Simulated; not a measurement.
# Changing one interface of Ag/SiC/Ag, part 4 of 7

The clean Ag/SiC/Ag junction against two with a changed interface. Both electrodes are Ag fcc(111); the barrier is SiC wurtzite(0001) (whole bilayers). In the first transport cell, after relaxation, the nearest pair of electrode and barrier is Ag–C at 2.20 Å, along the normal, at the lower face and Ag–Si at 2.84 Å, at a slant, at the upper one. Added layers are forced onto the same net, whatever their own spacing. All share a net of side 2.934 Å, which strains the lower electrode by +0.0 % and the barrier by -5.1 %, against typed lattice constants near PBE's. The first steps treat the bulk electrodes alone.

PBE DFT, plane waves, PAW files (the session's first sound run).

So far, transmission at the Fermi level (a spin, zone mean): step 4 (T(E) of the junction, inserted clean, atomic planes in the barrier 8) 0.0291; step 5 (conductance, inserted clean, atomic planes in the barrier 8) 0.0332.

## (6) Relaxing the interfaces, 17 atoms, spin collinear, start atoms

This step: PBE DFT, plane waves, PAW files.

System of this step: Ag/1 monolayer of Cr/SiC/Ag. The cell holds 17 atoms: 8 Ag, 1 Cr, 4 C and 4 Si. Cell: a = 2.934 Å, b = 2.934 Å, c = 45.424 Å, α = 90.0°, β = 90.0°, γ = 120.0°. Vacuum lies along c.

The new interface needs a relaxation of its own, since bond lengths at the faces set the dipole and the overlap. A short slab in vacuum serves: only the barrier and the layers next to it are taken over, and later cells can add or drop layers in the barrier's middle. The dipole correction removes the field that unlike faces would set up across the vacuum.

Input file input.yaml:

```yaml
crystal:
  lattice:
    - [2.934, 0.0, 0.0]
    - [-1.467, 2.5409185347, 0.0]
    - [0.0, 0.0, 45.4242360392]
  atoms:
    - { symbol: Ag, position: [0.0, 0.0, 0.1761174364] }
    - { symbol: Ag, position: [0.33333333, 0.66666667, 0.2288708931] }
    - { symbol: Ag, position: [0.66666667, 0.33333333, 0.2816243499] }
    - { symbol: Ag, position: [0.0, 0.0, 0.3343778066] }
    - { symbol: Cr, position: [0.33333333, 0.66666667, 0.3859252998], spin: 3.0 }
    - { symbol: C, position: [0.33333333, 0.66666667, 0.4343575948] }
    - { symbol: Si, position: [0.66666667, 0.33333333, 0.4485713343] }
    - { symbol: C, position: [0.66666667, 0.33333333, 0.4921370235] }
    - { symbol: Si, position: [0.33333333, 0.66666667, 0.506350763] }
    - { symbol: C, position: [0.33333333, 0.66666667, 0.5499164522] }
    - { symbol: Si, position: [0.66666667, 0.33333333, 0.5641301917] }
    - { symbol: C, position: [0.66666667, 0.33333333, 0.6076958809] }
    - { symbol: Si, position: [0.33333333, 0.66666667, 0.6219096204] }
    - { symbol: Ag, position: [0.66666667, 0.33333333, 0.6656221934] }
    - { symbol: Ag, position: [0.0, 0.0, 0.7183756501] }
    - { symbol: Ag, position: [0.33333333, 0.66666667, 0.7711291069] }
    - { symbol: Ag, position: [0.66666667, 0.33333333, 0.8238825636] }
magnetization:
  spin_polarized: true
kpoints:
  mp_grid: { grid: [12, 12, 1] }
scf:
  occupations: { method: fermi_dirac, width: 0.1 }
  max_iter: 150
hamiltonian:
  xc: pbe
efield:
  axis: 3
  dipole_correction: true
relax:
  f_tol: 0.04
  max_steps: 60
output:
  forces: true
```

On the command line:

```console
dft run input.yaml --threads 4 --pin off --max-ram 12288MiB --backend cpu --events-out ev --progress --plain --runs-dir out
```

Numbers of over 12 decimals in the logs are rounded to 6 here.

Log:

```text
[...]
Crystal: 17 atoms, lattice volume = 338.640 Å³
Basis set: ecut = 420 eV, 6535 PW (Γ), exchange–correlation on 40×40×640 points (8 copies of the dense FFT grid, shifted against one another)
Bands: 121, of which v1, the nominal top of the filled ones, is band 99 counted from 1 (98 counted from 0)
Symmetry: 6 space group operations
k-points: 19 of 144 (time reversal used)
[...]
Starting moments: Σ|m| = 3 μB on 1 of 17 sites
[...]
SCF iter   1: F=—  HF=-67660.413401 eV  |F-HF|=—  |Δ(HF+E_count)|=         —  Δρ=5.24e-2 (↑5.24e-2 ↓5.15e-2)  dr2=2.00e2  dr2_m=6.79e-2  M=2.757 μB ∫|m|=2.943 μB  β_m=1.00  ethr=3.10e-3  p=-0.000 e·Å  D=-4.84e-7 V/Å  ΔV_dip=0.00 eV  dr2_dipole=2.32e-1  V_vac-E_F(+/−)=5.46/5.46 eV  ⟨swp⟩=6.9  Hψ=19589  notcnv=0  defer=40
[...]
spin=Collinear: LDOS preconditioning applied to the charge; magnetization (m = ρ↑ − ρ↓) channel mixes plain (no charge-response kernel on spin).
SCF iter   2: F=—  HF=-67650.698501 eV  |F-HF|=—  |Δ(HF+E_count)|=    9.71e0  Δρ=2.73e-2 (↑2.62e-2 ↓2.73e-2)  dr2=6.91e1  dr2_m=3.61e-2  M=2.929 μB ∫|m|=3.054 μB  β_m=0.45  ethr=3.10e-3  p=0.013 e·Å  D=7.01e-3 V/Å  ΔV_dip=-0.32 eV  dr2_dipole=2.81e0  V_vac-E_F(+/−)=4.79/5.11 eV  ⟨swp⟩=3.0  Hψ=8694  notcnv=0  defer=260
density mixer auto → msr1: a metal under ldos (density of states about μ 0.71 of a free-electron gas's, 66 screened modes)
SCF iter   3: F=—  HF=-67646.577542 eV  |F-HF|=—  |Δ(HF+E_count)|=    4.12e0  Δρ=9.58e-3 (↑8.12e-3 ↓9.58e-3)  dr2=1.59e1  dr2_m=8.31e-2  M=3.074 μB ∫|m|=3.185 μB  β_m=0.53  ethr=3.10e-3  p=0.015 e·Å  D=8.05e-3 V/Å  ΔV_dip=-0.37 eV  dr2_dipole=9.54e0  V_vac-E_F(+/−)=4.39/4.75 eV  ⟨swp⟩=3.0  Hψ=8612  notcnv=0  defer=268
[...]
SCF iter  12: F=-67645.983531 eV  HF=-67645.983542 eV  |F-HF|=1.06e-5  |Δ(HF+E_count)|=   4.22e-8  Δρ=2.27e-5 (↑1.81e-5 ↓2.27e-5)  dr2=1.26e-5  dr2_m=6.41e-7  M=3.292 μB ∫|m|=3.694 μB  ethr=2.02e-8  p=-0.001 e·Å  D=-7.14e-4 V/Å  ΔV_dip=0.03 eV  dr2_dipole=1.54e-6  V_vac-E_F(+/−)=4.46/4.42 eV  ⟨swp⟩=2.9  Hψ=17038  notcnv=0
WARN: efield: at this solve's end the planar-averaged density reaches 1.20e-5 e/Å³ inside the ramp window [0.9280, 0.0720] (bound 1e-5 e/Å³), and -3.79e-6 e/Å³ on another of its planes; by the running means of the window's planes the mean density over a ramp is at most 1.08e-5 e/Å³, which is held to the bound (the quickstart, § The vacuum guard, A window that rings); the window's nearer edge stands 4.73 Å from this s [...]
SCF 1 converged in 12 iterations: F = -67645.983531 eV  dr2 = 1.26e-5
[...]
relax step   1: F+E_penalty+E_count = -67645.98353144 eV  Δ(F+E_penalty+E_count) = +0.000e0 eV  max|allowed force component| = 1.627e0 eV/Å  Δτ_max = 0.0000 Å  (12 SCF iters, dr2 threshold 4.00e-5 eV, accepted)
[...]
Starting moments: Σ|m| = 3 μB on 1 of 17 sites; this step starts from the density that it was given
[...]
SCF iter   1: F=—  HF=-67646.763362 eV  |F-HF|=—  |Δ(HF+E_count)|=         —  Δρ=1.14e-2 (↑1.14e-2 ↓9.95e-3)  dr2=1.43e0  dr2_m=1.11e-1  M=2.991 μB ∫|m|=3.325 μB  β_m=1.00  ethr=7.23e-4  p=-0.001 e·Å  D=-7.17e-4 V/Å  ΔV_dip=0.03 eV  dr2_dipole=2.15e-1  V_vac-E_F(+/−)=4.46/4.42 eV  ⟨swp⟩=1.1  Hψ=18836  notcnv=0  defer=338
efield: sawtooth ramp at fractional position 0.9525 (placed anew in the vacuum of the place that an earlier solve handed on: the zero of the levels moves with the ramp), width 0.1000; the density the first Hamiltonian is built on has a dipole p = -0.001 e·Å; the dipole correction subtracts the counter field D = -7.17e-4 V/Å, which shifts the + side's vacuum level by +0.03 eV against the − side's; the planar-averaged density in the ramp window peaks in size at 9.0e-6 e/Å³
[...]
SCF iter   2: F=—  HF=-67646.516889 eV  |F-HF|=—  |Δ(HF+E_count)|=         —  Δρ=6.06e-3 (↑6.06e-3 ↓5.26e-3)  dr2=5.31e-1  dr2_m=1.93e-2  M=2.820 μB ∫|m|=3.139 μB  β_m=0.30  ethr=7.22e-4  p=0.000 e·Å  D=2.39e-4 V/Å  ΔV_dip=-0.01 eV  dr2_dipole=1.83e-1  V_vac-E_F(+/−)=4.45/4.46 eV  ⟨swp⟩=2.0  Hψ=7233  notcnv=0  defer=353
[...]
SCF iter   8: F=-67646.414367 eV  HF=-67646.414369 eV  |F-HF|=2.46e-6  |Δ(HF+E_count)|=   2.45e-5  Δρ=1.82e-5 (↑1.82e-5 ↓1.45e-5)  dr2=3.47e-6  dr2_m=2.27e-7  M=2.985 μB ∫|m|=3.290 μB  ethr=4.43e-8  p=-0.001 e·Å  D=-5.43e-4 V/Å  ΔV_dip=0.02 eV  dr2_dipole=1.08e-7  V_vac-E_F(+/−)=4.43/4.41 eV  ⟨swp⟩=2.8  Hψ=16152  notcnv=0
SCF 2 converged in 8 iterations: F = -67646.414367 eV  dr2 = 3.47e-6
relax step   2: F+E_penalty+E_count = -67646.41436686 eV  Δ(F+E_penalty+E_count) = -4.308e-1 eV  max|allowed force component| = 7.266e-1 eV/Å  Δτ_max = 0.1817 Å  (8 SCF iters, dr2 threshold 1.00e-4 eV, accepted)
SCF iter   1: F=—  HF=-67646.468092 eV  |F-HF|=—  |Δ(HF+E_count)|=         —  Δρ=8.11e-3 (↑8.11e-3 ↓7.21e-3)  dr2=7.33e-1  dr2_m=3.83e-2  M=2.750 μB ∫|m|=3.103 μB  β_m=1.00  ethr=1.77e-3  p=-0.001 e·Å  D=-5.43e-4 V/Å  ΔV_dip=0.02 eV  dr2_dipole=2.80e-2  V_vac-E_F(+/−)=4.45/4.42 eV  ⟨swp⟩=4.6  Hψ=11283  notcnv=0  defer=258
[...]
SCF iter  10: F=-67646.211152 eV  HF=-67646.211154 eV  |F-HF|=1.58e-6  |Δ(HF+E_count)|=   3.20e-7  Δρ=9.72e-6 (↑9.72e-6 ↓4.91e-6)  dr2=1.28e-6  dr2_m=9.32e-8  M=2.737 μB ∫|m|=3.096 μB  ethr=6.44e-10  p=-0.001 e·Å  D=-6.73e-4 V/Å  ΔV_dip=0.03 eV  dr2_dipole=3.85e-7  V_vac-E_F(+/−)=4.44/4.41 eV  ⟨swp⟩=1.1  Hψ=13064  notcnv=0
SCF 3 converged in 10 iterations: F = -67646.211152 eV  dr2 = 1.28e-6
relax step   3: F+E_penalty+E_count = -67646.21115205 eV  Δ(F+E_penalty+E_count) = +2.032e-1 eV  max|allowed force component| = 2.427e0 eV/Å  Δτ_max = 0.1327 Å  (10 SCF iters, dr2 threshold 3.30e-5 eV, rejected (line search))
[...]
relax step   4: F+E_penalty+E_count = -67646.50237216 eV  Δ(F+E_penalty+E_count) = -8.801e-2 eV  max|allowed force component| = 2.210e-1 eV/Å  Δτ_max = 0.0650 Å  (10 SCF iters, accepted)
[...]
relax step   5: F+E_penalty+E_count = -67646.50669499 eV  Δ(F+E_penalty+E_count) = -4.323e-3 eV  max|allowed force component| = 7.056e-2 eV/Å  Δτ_max = 0.0486 Å  (9 SCF iters, dr2 threshold 4.52e-6 eV, accepted)
SCF iter   1: F=—  HF=-67646.507774 eV  |F-HF|=—  |Δ(HF+E_count)|=         —  Δρ=4.49e-4 (↑4.49e-4 ↓3.91e-4)  dr2=3.65e-3  dr2_m=1.70e-4  M=2.773 μB ∫|m|=3.073 μB  β_m=1.00  ethr=1.23e-5  p=-0.002 e·Å  D=-8.79e-4 V/Å  ΔV_dip=0.04 eV  dr2_dipole=3.02e-4  V_vac-E_F(+/−)=4.45/4.41 eV  ⟨swp⟩=2.1  Hψ=8526  notcnv=0  defer=340
[...]
SCF iter  13: F=-67646.507282 eV  HF=-67646.507282 eV  |F-HF|=6.16e-9  |Δ(HF+E_count)|=  5.53e-10  Δρ=2.82e-7 (↑2.82e-7 ↓7.30e-8)  dr2=4.73e-9  dr2_m=4.77e-11  M=2.779 μB ∫|m|=3.077 μB  ethr=5.71e-12  p=-0.002 e·Å  D=-8.72e-4 V/Å  ΔV_dip=0.04 eV  dr2_dipole=1.53e-9  V_vac-E_F(+/−)=4.45/4.41 eV  ⟨swp⟩=2.0  Hψ=8201  notcnv=0
SCF 6 converged in 13 iterations: F = -67646.507282 eV  dr2 = 4.73e-9
relax step   6: F+E_penalty+E_count = -67646.50728197 eV  Δ(F+E_penalty+E_count) = -5.870e-4 eV  max|allowed force component| = 1.774e-2 eV/Å  Δτ_max = 0.0091 Å  (13 SCF iters, accepted)
SCF converged after 13 iterations
Magnetization: 2.7793 μB (100.3897 up, 97.6103 down)
Absolute magnetization: 3.0807 μB (∫|ρ↑−ρ↓|, with the PAW one-centre terms)
[...]
Per-site moments (μB) at R_I (Å): [(-0.00657378, 1.205763), (-0.00100893, 1.201543), (0.000109498, 1.201543), (0.018310, 1.174709), (2.108634, 0.809268), (-0.068156, 0.749395), (0.010568, 0.749395), (0.0014479, 0.751191), (-0.000162013, 0.751191), (0.000697313, 0.751429), (6.318719162400711e-5, 0.751429), (-0.000138597, 0.757126), (-0.00010237, 0.757126), (-0.000172634, 1.170878), (-3.004272170334966e-5, 1.203314), (-0.000108791, 1.203314), (-5.2156734319543973e-5, 1.204683)]
Free energy (F): -67646.507282 eV
[...]
Internal energy: -67646.318846 eV  (E = F + TS)
E sigma→0 (E₀):  -67646.413064 eV
Entropy (-TS):   -0.188436 eV (-11.084 meV/atom)
Fermi energy:    8.735817 eV
Dipole field:    D = -0.000912 V/Å  (p = -0.001707 e·Å, saw-weighted, corrected)
Work function:   Φ+ = 4.4465 eV   Φ− = 4.4050 eV
[...]
--- Forces (eV/Å), atoms counted from 1 ---
  atom   1  Ag     0.00000000     0.00000000    -0.00038753
  atom   2  Ag    -0.00000000    -0.00000000    -0.00049014
  atom   3  Ag    -0.00000000    -0.00000000    -0.00060309
  atom   4  Ag    -0.00000000    -0.00000000    -0.00059991
  atom   5  Cr    -0.00000000    -0.00000000     0.00019999
  atom   6  C     -0.00000000    -0.00000000    -0.00761272
  atom   7  Si     0.00000000     0.00000000     0.00907304
  atom   8  C      0.00000000     0.00000000    -0.00981295
  atom   9  Si    -0.00000000    -0.00000000     0.01131535
  atom  10  C      0.00000000    -0.00000000     0.00236485
  atom  11  Si     0.00000000     0.00000000    -0.00190847
  atom  12  C      0.00000000     0.00000000     0.01707847
  atom  13  Si    -0.00000000    -0.00000000    -0.01774135
  atom  14  Ag    -0.00000000    -0.00000000    -0.00101185
  atom  15  Ag     0.00000000     0.00000000    -0.00048916
  atom  16  Ag    -0.00000000    -0.00000000     0.00045903
  atom  17  Ag    -0.00000000    -0.00000000     0.00017387
  max |Σ_I F_I| component: 7.44e-6 eV/Å
--- Relaxed structure (6 steps of the walk, 5 accepted, 0 SCFs on fresh bases) ---
  F+E_penalty+E_count = -67646.50728197 eV   max|allowed force component| = 1.774e-2 eV/Å
  atoms:
    - { symbol: Ag, position: [8.830453555189836e-18, 0, 0.181255] }
    - { symbol: Ag, position: [0.333333, 0.666667, 0.233698] }
    - { symbol: Ag, position: [0.666667, 0.333333, 0.285865] }
    - { symbol: Ag, position: [7.247518151567237e-18, 0, 0.338594] }
    - { symbol: Cr, position: [0.333333, 0.666667, 0.388990] }
    - { symbol: C, position: [0.333333, 0.666667, 0.432180] }
    - { symbol: Si, position: [0.666667, 0.333333, 0.446633] }
    - { symbol: C, position: [0.666667, 0.333333, 0.488599] }
    - { symbol: Si, position: [0.333333, 0.666667, 0.503315] }
    - { symbol: C, position: [0.333333, 0.666667, 0.545091] }
    - { symbol: Si, position: [0.666667, 0.333333, 0.559842] }
    - { symbol: C, position: [0.666667, 0.333333, 0.601717] }
    - { symbol: Si, position: [0.333333, 0.666667, 0.617276] }
    - { symbol: Ag, position: [0.666667, 0.333333, 0.667417] }
    - { symbol: Ag, position: [4.8459159389992556e-18, 0, 0.721195] }
    - { symbol: Ag, position: [0.333333, 0.666667, 0.773478] }
    - { symbol: Ag, position: [0.666667, 0.333333, 0.825850] }
```

The job ended after 6.1 min (4 threads of Arm Neoverse V1, shared host; peak memory 1.9 GiB).

The steps of the relaxation:

```tsv
step	energy less that of the first step (eV)	largest force component (eV/Å)
1	0.0000	1.6274
2	-0.4308	0.7266
3	-0.2276	2.4267
4	-0.5188	0.2210
5	-0.5232	0.0706
6	-0.5238	0.0177
```

Relaxation step 3 was tried and not accepted.

Forces are held to the 6 operations that the run works with; a distortion that breaks them can't arise in this run.

The atoms that moved most (Å):

```tsv
atom	dx	dy	dz	length
C12	0.000	0.000	-0.272	0.272
Ag1	0.000	0.000	0.233	0.233
Ag2	0.000	0.000	0.219	0.219
C10	0.000	0.000	-0.219	0.219
Si13	0.000	0.000	-0.210	0.210
Si11	0.000	0.000	-0.195	0.195
Ag3	0.000	0.000	0.193	0.193
Ag4	0.000	0.000	0.192	0.192
```

Numbers from this step:

```
free energy            : -67646.5073 eV
Fermi energy           : 8.736 eV
magnetization          : 2.779 μB
absolute magnetization : 3.081 μB
```

The largest force component on a free atom ends at 0.018 eV/Å. At one or more of this run's solves the program warned of density in the dipole ramp over its bound, where dipole, forces and levels can be off.

[end of part 4 of 7]

[Logs are printed without paths, hosts, clocks, repeated set-up lines and the standing remarks that a program may print on its own settings, such as how far it seeks lower states.]

[Hosts, paths, dates, database ids (printed as entryN), source tags and the programs' standing remarks are cut or masked in the printed files.]
